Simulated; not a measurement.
**Cl on Sr(100): change of the work function**

How does Cl on the hollow site change the work function of Sr(100) as the layer fills?

Method: plane-wave DFT, PBE, built-in PAW, in the first sound run; inputs show where later runs differ.

## 1. The structure

The cell holds 4 atoms: 4 Sr. Its edges and angles: a = 4.299 Å, b = 4.299 Å, c = 27.120 Å, α = 90.0°, β = 90.0°, γ = 90.0°. Vacuum lies along c.

## 2. The clean slab

The bare slab comes first, as the zero from which every change is counted. The two lowest layers are held at bulk places and the upper ones relax. The dipole correction removes the false field that a one-sided slab makes across the periodic vacuum, so each face gets a flat vacuum level of its own.

File input.yaml:

```yaml
crystal:
  lattice:
    - [4.2992092296, 0.0, 0.0]
    - [0.0, 4.2992092296, 0.0]
    - [0.0, 0.0, 27.12]
  atoms:
    - { symbol: Sr, position: [0.5, 0.5, 0.3318584071] }
    - { symbol: Sr, position: [0.0, 0.0, 0.4439528024] }
    - { symbol: Sr, position: [0.5, 0.5, 0.5560471976] }
    - { symbol: Sr, position: [0.0, 0.0, 0.6681415929] }
kpoints:
  mp_grid: { grid: [7, 7, 1] }
hamiltonian:
  xc: pbe
scf:
  occupations: { method: fermi_dirac, width: 0.1 }
  convergence: { dr2_threshold: 1.0e-08 }
efield:
  axis: 3
  dipole_correction: true
  ramp_position: 0.97
  ramp_width: 0.06
relax:
  f_tol: 0.02
  max_steps: 60
  constraints: [{ sites: [0, 1] }]
output:
  write_potential: true
  write_density: true
  volumetric_format: npy
```

The run is started by

```console
> dft run input.yaml --threads 4 --pin off --max-ram 12288MiB --backend cpu --events-out ev --progress --plain --runs-dir out
```

Numbers of over 12 decimals in the logs are rounded to 6 here.

The log of the run:

```text
Engine: dft, aarch64-unknown-linux-gnu
Pseudopotentials: kind: paw
Pseudopotential: Sr, paw, valence charge 10, recommended cutoff 420 eV (normal), Sr.paw
Functional definition: PBE
  parameter kappa = 0.804
  parameter beta = 0.066725
  exchange = pbe_x(kappa = kappa, mu = beta*pi^2/3)
  correlation = pbe_c(beta = beta)
Crystal: 4 atoms, lattice volume = 501.264 Å³
Basis set: ecut = 420 eV, 9763 PW (Γ), exchange–correlation on 60×60×384 points (8 copies of the dense FFT grid, shifted against one another)
Bands: 24, of which v1, the nominal top of the filled ones, is band 20 counted from 1 (19 counted from 0)
Symmetry: 8 space group operations
k-points: 10 of 49
Non-local potential: Sr, projectors of the file, l = 0: 3, l = 1: 2, l = 2: 2
PAW form: soft (Blöchl's): semilocal exchange-correlation on the pseudo side does not see the compensation charge
PAW one-centre angular grid: Sr, 110 points (default); XC on 64 Gauss nodes
Initial density: superposition of atomic densities (neutral atoms: chi_scale 0, normalization atom), corrected by the library's trained network
Initial wavefunctions: pseudopotential atomic-orbital guess
Functional: x = pbe(κ = 0.804, μ = 0.219515), c = pbe(β = 0.066725)
SCF iter   1: F=—  HF=-14176.234836 eV  |F-HF|=—  |Δ(HF+E_count)|=         —  Δρ=2.56e-3  dr2=1.24e0  ethr=1.77e-3  p=0.000 e·Å  D=3.62e-14 V/Å  ΔV_dip=-0.00 eV  dr2_dipole=5.97e-11  V_vac-E_F(+/−)=2.34/2.34 eV  ⟨swp⟩=14.4  Hψ=3684  notcnv=0
efield: sawtooth ramp at fractional position 0.9700 (set: `efield.ramp_position`, or a place that a band, a saddle search or an elastic batch's reference lends), width 0.0600; the density the first Hamiltonian is built on has a dipole p = 0.000 e·Å; the dipole correction subtracts the counter field D = 3.62e-14 V/Å, which shifts the + side's vacuum level by -0.00 eV against the − side's; the planar-averaged density in the ramp window peaks in size at 9.4e-7 e/Å³
automatic band count: the SCF goes on with 28 bands, as 24 were too few: the levels above may hold too much charge
preconditioner: auto → LDOS  [metal: Δε(μ)=0.047 eV  Ē_g=2.119 eV  σ=0.100 eV  W_gap=0.12  n_scr=50 (ndim 8)  ℏωp=4.7 eV  f_vac=0.474  D(μ)=5.53/eV (n_scr^D=12)  β→1.0]
SCF iter   2: F=—  HF=-14176.170580 eV  |F-HF|=—  |Δ(HF+E_count)|=   6.43e-2  Δρ=9.46e-4  dr2=1.38e-2  ethr=1.77e-3  p=-0.000 e·Å  D=-1.01e-4 V/Å  ΔV_dip=0.00 eV  dr2_dipole=3.47e-5  V_vac-E_F(+/−)=2.60/2.60 eV  ⟨swp⟩=3.1  Hψ=410  notcnv=0
SCF iter   3: F=—  HF=-14176.172231 eV  |F-HF|=—  |Δ(HF+E_count)|=   1.65e-3  Δρ=4.96e-4  dr2=6.15e-3  ethr=3.46e-5  p=-0.000 e·Å  D=-4.36e-5 V/Å  ΔV_dip=0.00 eV  dr2_dipole=1.87e-5  V_vac-E_F(+/−)=2.57/2.57 eV  ⟨swp⟩=2.0  Hψ=470  notcnv=0
SCF iter   4: F=—  HF=-14176.171891 eV  |F-HF|=—  |Δ(HF+E_count)|=   3.40e-4  Δρ=1.18e-4  dr2=1.08e-3  ethr=1.54e-5  p=0.000 e·Å  D=2.28e-5 V/Å  ΔV_dip=-0.00 eV  dr2_dipole=4.82e-6  V_vac-E_F(+/−)=2.56/2.56 eV  ⟨swp⟩=1.0  Hψ=280  notcnv=0
SCF iter   5: F=—  HF=-14176.171901 eV  |F-HF|=—  |Δ(HF+E_count)|=   9.83e-6  Δρ=3.76e-5  dr2=3.90e-5  ethr=2.70e-6  p=0.000 e·Å  D=3.08e-5 V/Å  ΔV_dip=-0.00 eV  dr2_dipole=1.63e-7  V_vac-E_F(+/−)=2.56/2.56 eV  ⟨swp⟩=1.3  Hψ=285  notcnv=0
SCF iter   6: F=—  HF=-14176.171868 eV  |F-HF|=—  |Δ(HF+E_count)|=   3.29e-5  Δρ=1.84e-5  dr2=3.59e-6  ethr=9.75e-8  p=0.000 e·Å  D=1.30e-5 V/Å  ΔV_dip=-0.00 eV  dr2_dipole=1.91e-8  V_vac-E_F(+/−)=2.56/2.56 eV  ⟨swp⟩=2.3  Hψ=440  notcnv=0
SCF iter   7: F=—  HF=-14176.171932 eV  |F-HF|=—  |Δ(HF+E_count)|=   6.40e-5  Δρ=5.24e-6  dr2=4.68e-7  ethr=8.98e-9  p=0.000 e·Å  D=7.41e-6 V/Å  ΔV_dip=-0.00 eV  dr2_dipole=1.04e-8  V_vac-E_F(+/−)=2.56/2.56 eV  ⟨swp⟩=2.2  Hψ=427  notcnv=0
SCF iter   8: F=—  HF=-14176.171932 eV  |F-HF|=—  |Δ(HF+E_count)|=   5.61e-8  Δρ=2.16e-6  dr2=5.95e-8  ethr=1.17e-9  p=0.000 e·Å  D=1.95e-6 V/Å  ΔV_dip=-0.00 eV  dr2_dipole=2.14e-9  V_vac-E_F(+/−)=2.56/2.56 eV  ⟨swp⟩=2.0  Hψ=446  notcnv=0
SCF iter   9: F=-14176.171932 eV  HF=-14176.171932 eV  |F-HF|=3.34e-9  |Δ(HF+E_count)|=   3.01e-9  Δρ=5.14e-7  dr2=5.56e-9  ethr=2.50e-11  p=0.000 e·Å  D=7.59e-7 V/Å  ΔV_dip=-0.00 eV  dr2_dipole=4.01e-10  V_vac-E_F(+/−)=2.56/2.56 eV  ⟨swp⟩=10.1  Hψ=2003  notcnv=0
SCF 1 converged in 9 iterations: F = -14176.171932 eV  dr2 = 5.56e-9
  greatest PAW one-centre occupation: 0.988 electrons in one spin orbital (limit 2), on the Sr atom at site 0 (counted from 0), in its partial waves of l = 0
relax step   1: F+E_penalty+E_count = -14176.17193184 eV  Δ(F+E_penalty+E_count) = +0.000e0 eV  max|allowed force component| = 7.501e-2 eV/Å  Δτ_max = 0.0000 Å  (9 SCF iters, accepted)
Bands: 28, of which v1, the nominal top of the filled ones, is band 20 counted from 1 (19 counted from 0)
Initial density: handed on by an earlier stage of this run
Initial wavefunctions: those handed on with the density
iter 1 solved again at ethr=1.41e-5 eV; its pass at ethr=3.10e-3 eV (dr2=5.64e-3 eV) is discarded
SCF iter   1: F=—  HF=-14176.174591 eV  |F-HF|=—  |Δ(HF+E_count)|=         —  Δρ=3.15e-4  dr2=5.28e-3  ethr=1.41e-5  p=0.000 e·Å  D=7.55e-7 V/Å  ΔV_dip=-0.00 eV  dr2_dipole=2.03e-4  V_vac-E_F(+/−)=2.57/2.57 eV  ⟨swp⟩=2.9  Hψ=1003  notcnv=0
efield: sawtooth ramp at fractional position 0.9700 (set: `efield.ramp_position`, or a place that a band, a saddle search or an elastic batch's reference lends), width 0.0600; the density the first Hamiltonian is built on has a dipole p = 0.000 e·Å; the dipole correction subtracts the counter field D = 7.55e-7 V/Å, which shifts the + side's vacuum level by -0.00 eV against the − side's; the planar-averaged density in the ramp window peaks in size at 6.6e-7 e/Å³
preconditioner: auto → LDOS  [metal: Δε(μ)=0.102 eV  Ē_g=2.163 eV  σ=0.100 eV  W_gap=0.25  n_scr=50 (ndim 8)  ℏωp=4.7 eV  f_vac=0.474  D(μ)=5.07/eV (n_scr^D=10)  β→1.0]
SCF iter   2: F=—  HF=-14176.174237 eV  |F-HF|=—  |Δ(HF+E_count)|=   3.54e-4  Δρ=1.06e-4  dr2=4.82e-4  ethr=1.32e-5  p=0.003 e·Å  D=1.17e-3 V/Å  ΔV_dip=-0.03 eV  dr2_dipole=1.77e-4  V_vac-E_F(+/−)=2.53/2.56 eV  ⟨swp⟩=1.3  Hψ=285  notcnv=0
SCF iter   3: F=—  HF=-14176.174209 eV  |F-HF|=—  |Δ(HF+E_count)|=   2.83e-5  Δρ=3.75e-5  dr2=3.01e-5  ethr=1.20e-6  p=0.001 e·Å  D=4.21e-4 V/Å  ΔV_dip=-0.01 eV  dr2_dipole=5.65e-7  V_vac-E_F(+/−)=2.55/2.56 eV  ⟨swp⟩=2.1  Hψ=380  notcnv=0
SCF iter   4: F=—  HF=-14176.174198 eV  |F-HF|=—  |Δ(HF+E_count)|=   1.06e-5  Δρ=1.97e-5  dr2=5.62e-6  ethr=7.51e-8  p=0.001 e·Å  D=2.53e-4 V/Å  ΔV_dip=-0.01 eV  dr2_dipole=6.47e-7  V_vac-E_F(+/−)=2.56/2.56 eV  ⟨swp⟩=2.0  Hψ=462  notcnv=0
SCF iter   5: F=—  HF=-14176.174253 eV  |F-HF|=—  |Δ(HF+E_count)|=   5.46e-5  Δρ=5.23e-6  dr2=1.06e-6  ethr=1.41e-8  p=0.001 e·Å  D=2.08e-4 V/Å  ΔV_dip=-0.01 eV  dr2_dipole=3.40e-7  V_vac-E_F(+/−)=2.56/2.56 eV  ⟨swp⟩=2.0  Hψ=344  notcnv=0
SCF iter   6: F=—  HF=-14176.174253 eV  |F-HF|=—  |Δ(HF+E_count)|=   9.47e-8  Δρ=1.92e-6  dr2=3.45e-8  ethr=2.64e-9  p=0.001 e·Å  D=1.86e-4 V/Å  ΔV_dip=-0.01 eV  dr2_dipole=5.50e-10  V_vac-E_F(+/−)=2.56/2.56 eV  ⟨swp⟩=1.9  Hψ=310  notcnv=0
SCF iter   7: F=-14176.174253 eV  HF=-14176.174253 eV  |F-HF|=6.60e-10  |Δ(HF+E_count)|=   9.52e-9  Δρ=5.35e-7  dr2=1.93e-9  ethr=2.50e-11  p=0.000 e·Å  D=1.80e-4 V/Å  ΔV_dip=-0.00 eV  dr2_dipole=1.42e-10  V_vac-E_F(+/−)=2.56/2.56 eV  ⟨swp⟩=10.8  Hψ=2051  notcnv=0
SCF 2 converged in 7 iterations: F = -14176.174253 eV  dr2 = 1.93e-9
  greatest PAW one-centre occupation: 0.988 electrons in one spin orbital (limit 2), on the Sr atom at site 3 (counted from 0), in its partial waves of l = 0
relax step   2: F+E_penalty+E_count = -14176.17425281 eV  Δ(F+E_penalty+E_count) = -2.321e-3 eV  max|allowed force component| = 4.859e-2 eV/Å  Δτ_max = 0.0451 Å  (7 SCF iters, accepted)
SCF iter   1: F=—  HF=-14176.176289 eV  |F-HF|=—  |Δ(HF+E_count)|=         —  Δρ=6.04e-4  dr2=2.48e-2  ethr=5.29e-4  p=0.000 e·Å  D=1.80e-4 V/Å  ΔV_dip=-0.00 eV  dr2_dipole=6.07e-3  V_vac-E_F(+/−)=2.57/2.57 eV  ⟨swp⟩=6.4  Hψ=850  notcnv=0
efield: sawtooth ramp at fractional position 0.9700 (set: `efield.ramp_position`, or a place that a band, a saddle search or an elastic batch's reference lends), width 0.0600; the density the first Hamiltonian is built on has a dipole p = 0.000 e·Å; the dipole correction subtracts the counter field D = 1.80e-4 V/Å, which shifts the + side's vacuum level by -0.00 eV against the − side's; the planar-averaged density in the ramp window peaks in size at 6.6e-7 e/Å³
preconditioner: auto → LDOS  [metal: Δε(μ)=0.101 eV  Ē_g=2.171 eV  σ=0.100 eV  W_gap=0.25  n_scr=50 (ndim 8)  ℏωp=4.7 eV  f_vac=0.478  D(μ)=5.12/eV (n_scr^D=10)  β→1.0]
SCF iter   2: F=—  HF=-14176.176054 eV  |F-HF|=—  |Δ(HF+E_count)|=   2.35e-4  Δρ=2.28e-4  dr2=8.82e-3  ethr=6.19e-5  p=0.007 e·Å  D=2.54e-3 V/Å  ΔV_dip=-0.07 eV  dr2_dipole=5.35e-3  V_vac-E_F(+/−)=2.50/2.57 eV  ⟨swp⟩=1.8  Hψ=377  notcnv=0
SCF iter   3: F=—  HF=-14176.175877 eV  |F-HF|=—  |Δ(HF+E_count)|=   1.77e-4  Δρ=8.94e-5  dr2=7.86e-4  ethr=2.20e-5  p=0.003 e·Å  D=1.11e-3 V/Å  ΔV_dip=-0.03 eV  dr2_dipole=3.17e-4  V_vac-E_F(+/−)=2.54/2.57 eV  ⟨swp⟩=1.0  Hψ=280  notcnv=0
SCF iter   4: F=—  HF=-14176.175900 eV  |F-HF|=—  |Δ(HF+E_count)|=   2.23e-5  Δρ=5.38e-5  dr2=1.99e-4  ethr=1.96e-6  p=0.002 e·Å  D=6.16e-4 V/Å  ΔV_dip=-0.02 eV  dr2_dipole=5.60e-5  V_vac-E_F(+/−)=2.55/2.57 eV  ⟨swp⟩=2.0  Hψ=300  notcnv=0
SCF iter   5: F=—  HF=-14176.175898 eV  |F-HF|=—  |Δ(HF+E_count)|=   1.41e-6  Δρ=1.94e-5  dr2=4.93e-5  ethr=4.96e-7  p=0.002 e·Å  D=5.60e-4 V/Å  ΔV_dip=-0.02 eV  dr2_dipole=2.02e-5  V_vac-E_F(+/−)=2.55/2.57 eV  ⟨swp⟩=1.0  Hψ=280  notcnv=0
SCF iter   6: F=—  HF=-14176.175834 eV  |F-HF|=—  |Δ(HF+E_count)|=   6.40e-5  Δρ=5.29e-6  dr2=1.24e-6  ethr=1.23e-7  p=0.001 e·Å  D=5.24e-4 V/Å  ΔV_dip=-0.01 eV  dr2_dipole=3.83e-7  V_vac-E_F(+/−)=2.55/2.57 eV  ⟨swp⟩=1.0  Hψ=280  notcnv=0
SCF iter   7: F=—  HF=-14176.175911 eV  |F-HF|=—  |Δ(HF+E_count)|=   7.65e-5  Δρ=2.08e-6  dr2=3.04e-8  ethr=3.10e-9  p=0.001 e·Å  D=5.13e-4 V/Å  ΔV_dip=-0.01 eV  dr2_dipole=2.98e-11  V_vac-E_F(+/−)=2.55/2.57 eV  ⟨swp⟩=2.4  Hψ=476  notcnv=0
SCF iter   8: F=-14176.175911 eV  HF=-14176.175911 eV  |F-HF|=6.57e-10  |Δ(HF+E_count)|=   6.65e-9  Δρ=4.31e-7  dr2=1.65e-9  ethr=2.50e-11  p=0.001 e·Å  D=5.09e-4 V/Å  ΔV_dip=-0.01 eV  dr2_dipole=3.96e-10  V_vac-E_F(+/−)=2.55/2.57 eV  ⟨swp⟩=10.3  Hψ=2035  notcnv=0
SCF 3 converged in 8 iterations: F = -14176.175911 eV  dr2 = 1.65e-9
relax step   3: F+E_penalty+E_count = -14176.17591081 eV  Δ(F+E_penalty+E_count) = -1.658e-3 eV  max|allowed force component| = 2.529e-3 eV/Å  Δτ_max = 0.0891 Å  (8 SCF iters, accepted)
NSCF: frozen V_eff on 10 k-points
the band table was solved once a step of the walk had ended and its energy, with any forces and stress, was formed, with the checks that follow a solve (1699 applications of the Hamiltonian). They found nothing against the state; the energy, forces and stress were not computed again (output.eigenvalues in the input reference)
WARN: The output density's exchange-correlation potential varies sharply where the density is thin. Do not read a vacuum level from v_tot or v_xc, or from such a field of the output density. On a cell that repeats whose density bears no net charge and no dipole along the vacuum's axis use v_es (v_loc + v_h of the components); under efield.dipole_correction with no amplitude use v_es + v_field, which holds any externa [...]
SCF converged after 8 iterations
Free energy (F): -14176.175911 eV
Harris-Foulkes:  -14176.175911 eV  (|F-HF|=6.57e-10)
Internal energy: -14176.006467 eV  (E = F + TS)
E sigma→0 (E₀):  -14176.091189 eV
Entropy (-TS):   -0.169443 eV (-42.361 meV/atom)
Fermi energy:    0.877926 eV
Dipole field:    D = 0.000492 V/Å  (p = 0.001364 e·Å, saw-weighted, corrected)
Work function:   Φ+ = 2.5535 eV   Φ− = 2.5668 eV
Levels:          The Fermi level and band energies are counted from a zero that moves with the ramp; work functions are not
--- Per-component energies (eV) ---
  E_band       = -719.343911
  E_kinetic    = 963.119243
  E_local      = -14517.152418  (includes V_loc(G=0)·N_el)
  E_nonlocal   = 811.705243
  E_hartree    = 6410.342937
  E_xc         = -683.293743
  E_vxc        = -634.820341  (∫ρ·V_xc dr)
  E_paw        = -10778.881279  (= ΣΔE_a)
  E_vpaw       = -162.882157  (= ΣTr[D̂ρ^β])
  E_aug_tail   = -0.000005  (compensation charges beyond the density's cutoff)
  E_efield     = 0.000000  (sawtooth field / dipole correction)
  E_vefield    = 0.000839  (∫n·V_field dr)
  E_ewald      = 3618.153553
  E_smearing   = -0.169443  (= −TS)
  E_closure    = 0.000000  (closes the sum)
  Σ components = -14176.175911   (vs F -14176.175911, Δ=0.00e0)
--- Forces (eV/Å), atoms counted from 1 ---
  atom   1  Sr     0.00000000     0.00000000     0.07586783
  atom   2  Sr     0.00000000     0.00000000    -0.07612016
  atom   3  Sr     0.00000000     0.00000000    -0.00227026
  atom   4  Sr    -0.00000000     0.00000000     0.00252915
  max |Σ_I F_I| component: 6.57e-6 eV/Å
--- Band table (eV; the first three rows and the last of 10) ---
  k-point 0: bands = [... 16 lower, -2.5198, -1.9522, -1.0394, -0.1133, 1.3219, 1.3460, 1.3865, 1.5905, ... 4 higher]
  k-point 1: bands = [... 16 lower, -2.3107, -1.7553, -0.8555, 0.0661, 1.3130, 1.4119, 1.4827, 1.5769, ... 4 higher]
  k-point 2: bands = [... 16 lower, -1.7206, -1.2143, -0.3814, 0.5068, 1.0167, 1.3097, 1.5244, 1.7080, ... 4 higher]
  k-point 9: bands = [... 16 lower, 0.2289, 0.5402, 0.6610, 0.9108, 1.2522, 1.3436, 1.4278, 1.4382, ... 4 higher]
--- Relaxed structure (3 steps of the walk, 3 accepted, 0 SCFs on fresh bases) ---
  F+E_penalty+E_count = -14176.17591081 eV   max|allowed force component| = 2.529e-3 eV/Å
  atoms:
    - { symbol: Sr, position: [0.5, 0.5, 0.331858] }
    - { symbol: Sr, position: [0.0, 0.0, 0.443953] }
    - { symbol: Sr, position: [0.5, 0.5, 0.554717] }
    - { symbol: Sr, position: [0, 0.0, 0.663192] }
```

It took 8.6 s on 4 threads of Arm Neoverse V2, shared host; peak memory 0.7 GiB.

Relaxation path:

```tsv
step	energy less that of the first step (eV)	largest force component (eV/Å)
1	0.0000	0.0750
2	-0.0023	0.0486
3	-0.0040	0.0025
```

The run keeps the 8 symmetry operations that it works with, so distortions that break them were not tested.

The atoms that moved most (Å):

```tsv
atom	dx	dy	dz	length
Sr4	0.000	0.000	-0.134	0.134
Sr3	0.000	0.000	-0.036	0.036
```

This step gave:

- energy at zero smearing: -14176.0912 eV
- work function, upper face: 2.553 eV
- dipole along the normal: 0.001364 e·Å

Running mean over 3.04 Å of the planar mean; the ramp of the sawtooth is left out. Electron's electrostatic potential energy less the Fermi level against z:

```tsv
z (Å)	electron's electrostatic potential energy less the Fermi level (eV)
4	2.56
5	2.51
6	2.26
7	0.906
8	-3.17
9	-4.12
10	-4.01
11	-3.89
12	-3.88
13	-3.99
14	-4.00
15	-3.90
16	-4.15
17	-4.29
18	-4.14
19	-3.12
20	0.948
21	2.25
22	2.50
23	2.54
24	2.55
```

The relaxation took 3 steps and lowered the energy by 0.0040 eV; the largest force on the free atoms ends at 0.0025 eV/Å.

The work function of the upper face is 2.55 eV.

(Continued in part 2 of 5.)

[Logs are printed without paths, hosts, clocks, repeated set-up lines and the standing remarks that a program may print on its own settings, such as how far it seeks lower states.]

[Hosts, paths, dates, database ids (printed as entryN), source tags and the programs' standing remarks are cut or masked in the printed files.]

[Maps of the electrostatic potential energy from the program leave out the sawtooth potential of an applied field or a dipole correction, so their vacuum need not be flat; planar profiles and work functions include it.]
